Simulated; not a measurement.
# Ir wire along [110], 9 atoms a period: bands by functional and under strain

What gap, if any, does the Ir wire along [110], 9 atoms a period have, and how does it change with the functional and under strain?

Program: an electronic-structure code. Level of theory: DFT PBE, plane waves, PAW; relaxation of a wire's period, in the first sound run; inputs show where later runs differ. Results are calculated unless marked as measured.

### Step 1. The structure

The cell holds 9 atoms: 9 Ir. Its edges and angles: a = 14.540 Å, b = 12.273 Å, c = 2.737 Å, α = 90.0°, β = 90.0°, γ = 90.0°. Vacuum lies along a and b. The structure's axis is c.

### Step 2. Relaxation of atoms and period

Band widths follow the bond lengths, so the wire is relaxed first. The atoms and the third cell vector are free; the box across stays fixed as vacuum. Moments are seeded so that a magnetic state can form if it lies lower. A Fermi-Dirac smearing is set since the result may be a metal. The pressure printed is a third of the stress's trace over the whole box, vacuum included; only the stress along the axis is relaxed.

File input.yaml:

```yaml
crystal:
  lattice:
    - [14.54, 0.0, 0.0]
    - [0.0, 12.273, 0.0]
    - [0.0, 0.0, 2.7365032432]
  atoms:
    - { symbol: Ir, position: [0.233837689, 0.500000264, 0.0], spin: 0.8 }
    - { symbol: Ir, position: [0.5, 0.277030881, 0.0], spin: 0.8 }
    - { symbol: Ir, position: [0.5, 0.500000264, 0.0], spin: 0.8 }
    - { symbol: Ir, position: [0.766162311, 0.500000264, 0.0], spin: 0.8 }
    - { symbol: Ir, position: [0.366918845, 0.388515573, 0.5], spin: 0.8 }
    - { symbol: Ir, position: [0.366918845, 0.611484956, 0.5], spin: 0.8 }
    - { symbol: Ir, position: [0.633081155, 0.388515573, 0.5], spin: 0.8 }
    - { symbol: Ir, position: [0.633081155, 0.611484956, 0.5], spin: 0.8 }
    - { symbol: Ir, position: [0.5, 0.722969648, 0.0], spin: 0.8 }
magnetization:
  spin_polarized: true
kpoints:
  mp_grid: { grid: [1, 1, 30] }
scf:
  occupations: { method: fermi_dirac, width: 0.05 }
hamiltonian:
  xc: pbe
relax:
  cell: { fix: [a, b, alpha, beta, gamma] }
  max_steps: 60
```

Started as:

```console
> dft run input.yaml --threads 4 --pin off --max-ram 16384MiB --backend cpu --events-out ev --progress --plain --runs-dir out
```

Numbers of over 12 decimals in the logs are rounded to 6 here.

What it wrote:

```text
Engine: dft, aarch64-unknown-linux-gnu
Pseudopotentials: kind: paw
Pseudopotential: Ir, paw, valence charge 17, recommended cutoff 420 eV (normal), Ir.paw
Functional definition: PBE
  parameter kappa = 0.804
  parameter beta = 0.066725
  exchange = pbe_x(kappa = kappa, mu = beta*pi^2/3)
  correlation = pbe_c(beta = beta)
Crystal: 9 atoms, lattice volume = 488.327 Å³
Basis set: ecut = 420 eV, 9557 PW (Γ), exchange–correlation on 200×180×40 points (8 copies of the dense FFT grid, shifted against one another)
Bands: 97, of which v1, the nominal top of the filled ones, is band 77 counted from 1 (76 counted from 0)
Symmetry: 8 space group operations
Space group: Pmmm (ITA 47), of the structure as read, at distance tolerance 7.9e-5 Å
Magnetic group: BNS 47.249 (UNI 347), of the structure as read, at distance tolerance 7.9e-5 Å
k-points: 16 of 30
Non-local potential: Ir, projectors of the file, l = 0: 3, l = 1: 2, l = 2: 2, l = 3: 1
PAW form: soft (Blöchl's): semilocal exchange-correlation on the pseudo side does not see the compensation charge
PAW one-centre angular grid: Ir, 590 points (default); XC on 64 Gauss nodes
Initial density: superposition of atomic densities (neutral atoms: chi_scale 0, normalization atom)
Starting moments: Σ|m| = 7.2 μB on 9 of 9 sites
Initial wavefunctions: pseudopotential atomic-orbital guess
Functional: x = pbe(κ = 0.804, μ = 0.219515), c = pbe(β = 0.066725)
SCF iter   1: F=—  HF=-107404.737355 eV  |F-HF|=—  |Δ(HF+E_count)|=         —  Δρ=1.46e-2 (↑1.43e-2 ↓1.46e-2)  dr2=7.08e0  dr2_m=1.99e-1  M=5.300 μB ∫|m|=5.315 μB  β_m=0.30  ethr=3.10e-3  ⟨swp⟩=8.0  Hψ=13197  notcnv=0  defer=64
Mixer restart at iter 1: flushing history
preconditioner: auto → LDOS  [metal: Δε(μ)=0.004 eV  Ē_g=6.141 eV  σ=0.050 eV  W_gap=0.02  n_scr=74 (ndim 8)  ℏωp=15.1 eV  f_vac=0.594  D(μ)=16.69/eV (n_scr^D=108)]
spin=Collinear: LDOS preconditioning applied to the charge; magnetization (m = ρ↑ − ρ↓) channel mixes plain (no charge-response kernel on spin).
SCF iter   2: F=—  HF=-107404.232459 eV  |F-HF|=—  |Δ(HF+E_count)|=   5.05e-1  Δρ=9.13e-3 (↑9.13e-3 ↓8.72e-3)  dr2=1.23e0  dr2_m=1.22e-1  M=5.108 μB ∫|m|=5.141 μB  β_m=0.40  ethr=3.10e-3  ⟨swp⟩=2.0  Hψ=5247  notcnv=0  defer=199
SCF iter   3: F=—  HF=-107404.906857 eV  |F-HF|=—  |Δ(HF+E_count)|=   6.74e-1  Δρ=4.96e-3 (↑4.96e-3 ↓4.51e-3)  dr2=1.41e-1  dr2_m=5.14e-2  M=4.711 μB ∫|m|=4.780 μB  β_m=0.64  ethr=8.07e-4  ⟨swp⟩=2.5  Hψ=4831  notcnv=0  defer=199
SCF iter   4: F=—  HF=-107405.471713 eV  |F-HF|=—  |Δ(HF+E_count)|=         —  Δρ=6.57e-3 (↑6.57e-3 ↓6.49e-3)  dr2=2.22e-2  dr2_m=1.85e-1  M=2.608 μB ∫|m|=2.758 μB  β_m=0.64  ethr=9.21e-5  ⟨swp⟩=2.9  Hψ=5776  notcnv=0  defer=203
SCF iter   5: F=—  HF=-107405.454370 eV  |F-HF|=—  |Δ(HF+E_count)|=   1.73e-2  Δρ=3.25e-3 (↑3.22e-3 ↓3.25e-3)  dr2=2.90e-3  dr2_m=4.60e-2  M=2.232 μB ∫|m|=2.363 μB  β_m=0.82  ethr=1.45e-5  ⟨swp⟩=2.6  Hψ=6354  notcnv=0  defer=203
SCF iter   6: F=—  HF=-107405.462956 eV  |F-HF|=—  |Δ(HF+E_count)|=   8.59e-3  Δρ=1.18e-3 (↑1.17e-3 ↓1.18e-3)  dr2=4.61e-3  dr2_m=5.69e-3  M=1.713 μB ∫|m|=1.795 μB  β_m=0.79  ethr=1.89e-6  ⟨swp⟩=3.0  Hψ=7252  notcnv=0  defer=198
SCF iter   7: F=—  HF=-107405.463853 eV  |F-HF|=—  |Δ(HF+E_count)|=   8.96e-4  Δρ=6.81e-4 (↑6.74e-4 ↓6.81e-4)  dr2=9.89e-4  dr2_m=1.97e-3  M=1.539 μB ∫|m|=1.606 μB  β_m=0.89  ethr=1.89e-6  ⟨swp⟩=2.3  Hψ=5565  notcnv=0  defer=197
SCF iter   8: F=—  HF=-107405.465703 eV  |F-HF|=—  |Δ(HF+E_count)|=   1.85e-3  Δρ=2.60e-4 (↑2.47e-4 ↓2.60e-4)  dr2=3.66e-4  dr2_m=2.44e-4  M=1.250 μB ∫|m|=1.294 μB  β_m=0.95  ethr=6.46e-7  ⟨swp⟩=3.0  Hψ=6927  notcnv=0  defer=197
SCF iter   9: F=—  HF=-107405.466026 eV  |F-HF|=—  |Δ(HF+E_count)|=   3.23e-4  Δρ=1.34e-4 (↑1.34e-4 ↓1.32e-4)  dr2=1.30e-4  dr2_m=6.33e-5  M=1.139 μB ∫|m|=1.176 μB  β_m=0.97  ethr=2.40e-7  ⟨swp⟩=3.0  Hψ=6045  notcnv=0  defer=198
SCF iter  10: F=—  HF=-107405.466065 eV  |F-HF|=—  |Δ(HF+E_count)|=   3.82e-5  Δρ=6.49e-5 (↑6.49e-5 ↓4.88e-5)  dr2=4.67e-5  dr2_m=8.56e-6  M=1.111 μB ∫|m|=1.148 μB  β_m=0.89  ethr=8.53e-8  ⟨swp⟩=2.8  Hψ=6106  notcnv=0  defer=198
SCF iter  11: F=—  HF=-107405.466044 eV  |F-HF|=—  |Δ(HF+E_count)|=   2.04e-5  Δρ=2.83e-5 (↑2.55e-5 ↓2.83e-5)  dr2=2.19e-6  dr2_m=3.00e-6  M=1.100 μB ∫|m|=1.136 μB  β_m=0.94  ethr=3.05e-8  ⟨swp⟩=2.6  Hψ=5748  notcnv=0  defer=199
SCF iter  12: F=—  HF=-107405.466048 eV  |F-HF|=—  |Δ(HF+E_count)|=   3.71e-6  Δρ=1.66e-5 (↑1.66e-5 ↓1.13e-5)  dr2=1.45e-6  dr2_m=6.72e-7  M=1.093 μB ∫|m|=1.129 μB  β_m=0.97  ethr=1.43e-9  ⟨swp⟩=3.0  Hψ=6831  notcnv=0  defer=199
SCF iter  13: F=—  HF=-107405.466049 eV  |F-HF|=—  |Δ(HF+E_count)|=   9.08e-7  Δρ=4.00e-6 (↑3.83e-6 ↓4.00e-6)  dr2=1.40e-7  dr2_m=4.58e-8  M=1.092 μB ∫|m|=1.128 μB  β_m=0.97  ethr=9.45e-10  ⟨swp⟩=3.2  Hψ=6251  notcnv=0  defer=199
SCF iter  14: F=—  HF=-107405.466049 eV  |F-HF|=—  |Δ(HF+E_count)|=   6.16e-8  Δρ=1.86e-6 (↑1.68e-6 ↓1.86e-6)  dr2=4.39e-8  dr2_m=5.11e-9  M=1.092 μB ∫|m|=1.128 μB  β_m=0.84  ethr=9.17e-11  ⟨swp⟩=2.9  Hψ=6472  notcnv=0  defer=199
SCF iter  15: F=—  HF=-107405.466049 eV  |F-HF|=—  |Δ(HF+E_count)|=   1.37e-9  Δρ=4.83e-7 (↑4.20e-7 ↓4.83e-7)  dr2=4.40e-9  dr2_m=5.46e-10  M=1.092 μB ∫|m|=1.128 μB  β_m=0.82  ethr=2.87e-11  ⟨swp⟩=2.9  Hψ=6061  notcnv=0  defer=199
SCF iter  16: F=-107405.466049 eV  HF=-107405.466049 eV  |F-HF|=2.47e-10  |Δ(HF+E_count)|=  6.84e-10  Δρ=1.22e-7 (↑1.22e-7 ↓1.15e-7)  dr2=3.48e-10  dr2_m=2.46e-11  M=1.092 μB ∫|m|=1.128 μB  ethr=2.88e-12  ⟨swp⟩=1.1  Hψ=8632  notcnv=0
SCF 1 converged in 16 iterations: F = -107405.466049 eV  dr2 = 3.48e-10
  greatest PAW one-centre occupation: 1.000 electrons in one spin orbital (limit 2), on the Ir atom at site 2 (counted from 0), in its partial waves of l = 0
relax step   1: F+E_penalty+E_count = -107405.46604893 eV  Δ(F+E_penalty+E_count) = +0.000e0 eV  max|allowed force component| = 2.591e0 eV/Å  Δτ_max = 0.0000 Å  P = -6.176 GPa  Ω = 488.327 Å³  fix = [a, b, alpha, beta, gamma]  reactions: a -6.886, b -4.061 GPa  (16 SCF iters, dr2 threshold 1.00e-7 eV, accepted)
Crystal: 9 atoms, lattice volume = 475.023 Å³
Basis set: ecut = 420 eV, 9317 PW (Γ), exchange–correlation on 200×180×40 points (8 copies of the dense FFT grid, shifted against one another)
Initial density: handed on by an earlier stage of this run
Starting moments: Σ|m| = 7.2 μB on 9 of 9 sites; this step starts from the density that it was given
Initial wavefunctions: those handed on with the density
iter 1 solved again at ethr=3.50e-4 eV; its pass at ethr=3.10e-3 eV (dr2=5.35e-1 eV) is discarded
[...]
relax step   4: F+E_penalty+E_count = -107406.73897767 eV  Δ(F+E_penalty+E_count) = -5.971e-3 eV  max|allowed force component| = 2.865e-2 eV/Å  Δτ_max = 0.0155 Å  P = -0.004 GPa  Ω = 474.965 Å³  energy of the carried Pulay correction = +1.642e-3 eV  fix = [a, b, alpha, beta, gamma]  reactions: a -0.050, b +0.058 GPa  (10 SCF iters, dr2 threshold 9.00e-7 eV, accepted)
[...]
relax step   5: F+E_penalty+E_count = -107406.73921078 eV  Δ(F+E_penalty+E_count) = -2.331e-4 eV  max|allowed force component| = 5.716e-3 eV/Å  Δτ_max = 0.0041 Å  P = +0.003 GPa  Ω = 474.868 Å³  energy of the carried Pulay correction = +1.654e-3 eV  fix = [a, b, alpha, beta, gamma]  reactions: a -0.016, b +0.016 GPa  (10 SCF iters, dr2 threshold 5.13e-8 eV, accepted)
Basis set: ecut = 420 eV, 9317 PW (Γ), exchange–correlation on 200×180×36 points (8 copies of the dense FFT grid, shifted against one another)
Initial wavefunctions: pseudopotential atomic-orbital guess (no wavefunctions were taken with the density)
iter 1 solved again at ethr=3.72e-7 eV; its pass at ethr=3.10e-3 eV (dr2=5.69e-4 eV) is discarded
SCF iter   1: F=—  HF=-107406.736542 eV  |F-HF|=—  |Δ(HF+E_count)|=         —  Δρ=3.45e-5 (↑3.44e-5 ↓3.45e-5)  dr2=7.25e-6  dr2_m=1.36e-10  M=0.000 μB ∫|m|=0.000 μB  β_m=0.65  ethr=3.72e-7  ⟨swp⟩=4.6  Hψ=24634  notcnv=0
preconditioner: auto → LDOS  [metal: Δε(μ)=0.020 eV  Ē_g=6.480 eV  σ=0.050 eV  W_gap=0.10  n_scr=36 (ndim 8)  ℏωp=15.3 eV  f_vac=0.618  D(μ)=14.21/eV (n_scr^D=78)]
spin=Collinear: LDOS preconditioning applied to the charge; magnetization (m = ρ↑ − ρ↓) channel mixes plain (no charge-response kernel on spin).
SCF iter   2: F=—  HF=-107406.736711 eV  |F-HF|=—  |Δ(HF+E_count)|=   1.69e-4  Δρ=1.12e-5 (↑1.12e-5 ↓1.12e-5)  dr2=6.94e-7  dr2_m=1.01e-10  M=0.000 μB ∫|m|=0.000 μB  β_m=0.54  ethr=4.74e-9  ⟨swp⟩=2.1  Hψ=5376  notcnv=0
SCF iter   3: F=—  HF=-107406.736712 eV  |F-HF|=—  |Δ(HF+E_count)|=   8.13e-7  Δρ=3.56e-6 (↑3.53e-6 ↓3.56e-6)  dr2=1.04e-7  dr2_m=7.24e-11  M=0.000 μB ∫|m|=0.000 μB  β_m=0.57  ethr=4.53e-10  ⟨swp⟩=2.6  Hψ=4990  notcnv=0
SCF iter   4: F=—  HF=-107406.736712 eV  |F-HF|=—  |Δ(HF+E_count)|=   1.54e-7  Δρ=1.02e-6 (↑9.88e-7 ↓1.02e-6)  dr2=2.69e-8  dr2_m=5.08e-11  M=0.000 μB ∫|m|=0.000 μB  β_m=0.67  ethr=6.80e-11  ⟨swp⟩=2.0  Hψ=4950  notcnv=0
SCF iter   5: F=—  HF=-107406.736712 eV  |F-HF|=—  |Δ(HF+E_count)|=   1.93e-8  Δρ=5.23e-7 (↑4.77e-7 ↓5.23e-7)  dr2=4.73e-9  dr2_m=3.47e-11  M=0.000 μB ∫|m|=0.000 μB  β_m=0.70  ethr=1.76e-11  ⟨swp⟩=2.0  Hψ=4344  notcnv=0
SCF iter   6: F=—  HF=-107406.736712 eV  |F-HF|=—  |Δ(HF+E_count)|=   2.07e-9  Δρ=1.21e-7 (↑1.00e-7 ↓1.21e-7)  dr2=2.68e-10  dr2_m=2.35e-11  M=0.000 μB ∫|m|=0.000 μB  β_m=0.83  ethr=3.09e-12  ⟨swp⟩=2.5  Hψ=5312  notcnv=0
SCF iter   7: F=—  HF=-107406.736712 eV  |F-HF|=—  |Δ(HF+E_count)|=  1.46e-10  Δρ=6.53e-8 (↑6.00e-8 ↓6.53e-8)  dr2=2.85e-11  dr2_m=1.25e-11  M=0.000 μB ∫|m|=0.000 μB  β_m=0.88  ethr=1.00e-12  ⟨swp⟩=2.1  Hψ=3974  notcnv=0
SCF iter   8: F=-107406.736712 eV  HF=-107406.736712 eV  |F-HF|=0.00e0  |Δ(HF+E_count)|=  1.46e-11  Δρ=3.34e-8 (↑3.34e-8 ↓3.21e-8)  dr2=1.18e-11  dr2_m=2.97e-12  M=0.000 μB ∫|m|=0.000 μB  ethr=1.00e-12  ⟨swp⟩=3.2  Hψ=10229  notcnv=0
the starting moments were not kept: the SCF closed with an absolute magnetisation of 4.2e-5 μB, where they sum to 7.2 μB in size (9 sites). That is at most 0.1 of that sum.
SCF 6 converged in 8 iterations: F = -107406.736712 eV  dr2 = 1.18e-11
relax step   6: F+E_penalty+E_count = -107406.73671173 eV  Δ(F+E_penalty+E_count) = +2.499e-3 eV  max|allowed force component| = 5.808e-3 eV/Å  Δτ_max = 0.0000 Å  P = +0.012 GPa  Ω = 474.868 Å³  fix = [a, b, alpha, beta, gamma]  reactions: a -0.007, b +0.020 GPa  stress off target by 2.44e-2 GPa on what of the cell is left free  SCF on the basis re-selected at this cell (its energy is not comparable with the rows above)  (8 SCF iters)
basis re-selected at this cell: Δ(F+E_penalty+E_count) = +2.499e-3 eV, ΔP = +0.009 GPa vs the last step (what re-selecting the basis moved, of the pressure what is left beyond the Pulay correction that the steps carried, after the strain that the cell walked since its last selection, with what the two solves' SCF thresholds leave and, on support functions, any second-order correction that the steps lacked; it is no measure of the basis error at this ecutwfc). The dense FFT grid was sized anew with the basis: this SCF ran on 100×90×18 points, the steps before it on 100×90×20, so part of this shift can come from that change (see relax.cell in the input reference). [rest of the remark cut]
SCF converged after 8 iterations
Magnetization: 0.0000 μB (76.5000 up, 76.5000 down)
Absolute magnetization: 0.0000 μB (∫|ρ↑−ρ↓|, with the PAW one-centre terms)
Spin contamination: 0.0000 ħ² per cell (⟨S²⟩ above its minimum at these occupations)
Per-site moments (μB) at R_I (Å): [(4.844451242651028e-7, 1.070845), (2.653460942926215e-6, 1.079388), (3.854121584770063e-6, 1.097696), (4.844451242424881e-7, 1.070845), (5.9940341853315265e-6, 1.070845), (5.994034185117744e-6, 1.070845), (5.994034185278828e-6, 1.070845), (5.994034185213355e-6, 1.070845), (2.653460943127801e-6, 1.079388)]
Free energy (F): -107406.736712 eV
Harris-Foulkes:  -107406.736712 eV  (|F-HF|=0.00e0)
Internal energy: -107406.618677 eV  (E = F + TS)
E sigma→0 (E₀):  -107406.677695 eV
Entropy (-TS):   -0.118034 eV (-13.115 meV/atom)
Fermi energy:    3.162877 eV
--- Per-component energies (eV) ---
  E_band       = -4113.559258
  E_kinetic    = 5594.654946
  E_local      = -96241.322080  (includes V_loc(G=0)·N_el)
  E_nonlocal   = 664.783472
  E_hartree    = 45320.610571
  E_xc         = -2398.058578
  E_vxc        = -2681.689273  (∫ρ·V_xc dr)
  E_paw        = -83013.478197  (= ΣΔE_a)
  E_vpaw       = -2091.208011  (= ΣTr[D̂ρ^β])
  E_aug_tail   = 0.000573  (compensation charges beyond the density's cutoff)
  E_ewald      = 22666.190616
  E_smearing   = -0.118034  (= −TS)
  E_closure    = 0.000000  (closes the sum)
  Σ components = -107406.736712   (vs F -107406.736712, Δ=0.00e0)
--- Forces (eV/Å), atoms counted from 1 ---
  atom   1  Ir     0.00048450     0.00000000     0.00000000
  atom   2  Ir     0.00000000    -0.00580768     0.00000000
  atom   3  Ir    -0.00000000     0.00000000     0.00000000
  atom   4  Ir    -0.00048450     0.00000000     0.00000000
  atom   5  Ir    -0.00147588     0.00002066     0.00000000
  atom   6  Ir    -0.00147588    -0.00002066     0.00000000
  atom   7  Ir     0.00147588     0.00002066     0.00000000
  atom   8  Ir     0.00147588    -0.00002066     0.00000000
  atom   9  Ir     0.00000000     0.00580768     0.00000000
  max |Σ_I F_I| component: 0.00e0 eV/Å
--- Stress (GPa, compression-positive) ---
       -0.007481       0.000000       0.000000
        0.000000       0.020059       0.000000
        0.000000       0.000000       0.024420
  P = ⅓ Tr σ = 0.0123 GPa (0.123 kbar)
--- Relaxed structure (5 steps of the walk, 5 accepted, 1 SCFs on fresh bases) ---
  F+E_penalty+E_count = -107406.73671173 eV   max|allowed force component| = 5.808e-3 eV/Å   (the final SCF, on the basis selected at the relaxed cell)
  cell:  # Å, volume = 474.8684 Å³
    - [14.54, 0.0, 0.0]
    - [0.0, 12.273, 0.0]
    - [0.0, 0.0, 2.661081]
  atoms:
    - { symbol: Ir, position: [0.253013, 0.500000, 0.0] }
    - { symbol: Ir, position: [0.500000, 0.282147, 0.0] }
    - { symbol: Ir, position: [0.500000, 0.500000, 0.0] }
    - { symbol: Ir, position: [0.746987, 0.500000, 0.0] }
    - { symbol: Ir, position: [0.371476, 0.384714, 0.500000] }
    - { symbol: Ir, position: [0.371476, 0.615286, 0.500000] }
    - { symbol: Ir, position: [0.628524, 0.384714, 0.500000] }
    - { symbol: Ir, position: [0.628524, 0.615286, 0.500000] }
    - { symbol: Ir, position: [0.500000, 0.717853, 0.0] }
```

The job ended after 3.6 min (4 threads of Arm Neoverse V2, shared host; peak memory 1.8 GiB).

The steps of the relaxation:

```csv
step,energy less that of the first step (eV),largest force component (eV/Å),pressure (GPa),volume (Å³)
1,0.0000,2.5906,-6.18,488.33
2,-1.1751,0.4705,0.39,475.02
3,-1.2670,0.1697,0.03,475.86
4,-1.2729,0.0287,0.00,474.97
5,-1.2732,0.0057,0.00,474.87
6*,-1.2707,0.0058,0.01,474.87
```

Relaxation steps marked * repeat the geometry before them on a plane-wave basis chosen anew for their cell, so energy and pressure can jump there.

Forces are held to the 8 operations that the run works with; a distortion that breaks them can't arise in this run.

```csv
cell as run,before,after,change
c (Å),2.737,2.661,-2.8 %
```

The atoms that moved most (Å, along periodic axes as changes of fractional coordinates times the final cell, across vacuum about the mean position):

```csv
atom,dx,dy,dz,length
Ir4,-0.279,0.000,0.000,0.279
Ir1,0.279,0.000,0.000,0.279
Ir5,0.066,-0.047,0.000,0.081
Ir7,-0.066,-0.047,0.000,0.081
Ir6,0.066,0.047,0.000,0.081
Ir8,-0.066,0.047,0.000,0.081
Ir9,0.000,-0.063,0.000,0.063
Ir2,0.000,0.063,0.000,0.063
```

This step gave:

* energy at zero smearing: -107406.6777 eV
* cell length along the wire: 2.661 Å

The cell's length comes to 2.661 Å with no moment.

[end of part 1 of 3]

[Logs are printed without paths, hosts, clocks, repeated set-up lines and the standing remarks that a program may print on its own settings, such as how far it seeks lower states.]

[Hosts, paths, dates, database ids (printed as entryN), source tags and the programs' standing remarks are cut or masked in the printed files.]
